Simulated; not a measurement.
```json
{"subject": "Pb2C (model cell, started as antifluorite): phonons and vibrational spectra", "lattice_ang": [[0.0, 3.2446, 3.2446], [3.2446, -0.0, 3.2446], [3.2446, 3.2446, 0.0]], "atoms": [["C", 1.0, 0.0, 0.0], ["Pb", 0.25, 0.25, 0.25], ["Pb", 0.75, 0.75, 0.75]], "method": "DFT PBEsol, scalar-relativistic, plane waves, PAW", "program": "unnamed code", "settings_of_one_run": "cutoff 420 eV, 12×12×12 k-mesh, 4×4×4 q-mesh, Methfessel-Paxton occupations, smearing width 0.2 eV", "cost": "5 runs, 9.9 min in all on 4 threads of Arm Neoverse V2, shared host (the runs of this entry)", "notes": "The structure was built from a prototype and need not be the compound’s stable phase. The program’s warnings: eigensolver not converged, phonon interpolation lacks quadrupole term and vibrations at or below zero. With no gap, or one that is small against the smearing, the frequencies hang on the k mesh and the smearing, most of all near Kohn anomalies. Spin-orbit coupling is left out, which can matter for the heavy elements here. A phonon run warned that its eigensolver left some bands unconverged in a pass. The starting cell was built on a prototype and not taken from a measurement, so the phase need not exist. These are harmonic frequencies at zero temperature: anharmonic shifts, linewidths and thermal expansion are left out.", "results": {"space_group_after_relaxation_within_0p01_a": "Fm-3m", "volume_per_atom": "22.8 Å³", "electronic_character": "no gap on this mesh", "highest_optical_mode_at_the_zone_centre_no_lo_to_term": "121 cm⁻¹", "lowest_optical_zone_centre_mode": "100 cm⁻¹", "lowest_mode_on_the_q_mesh_acoustic_modes_at_gamma_apart": "-82.1 cm⁻¹", "highest_frequency_on_the_path_or_at_a_solved_wavevector": "234 cm⁻¹", "imaginary_modes_on_the_4x4x4_q_mesh": "yes"}}
```

[Logs are printed without paths, hosts, clocks, repeated set-up lines and the standing remarks that a program may print on its own settings, such as how far it seeks lower states.]

[Hosts, paths, dates, database ids (printed as entryN), source tags and the programs' standing remarks are cut or masked in the printed files.]
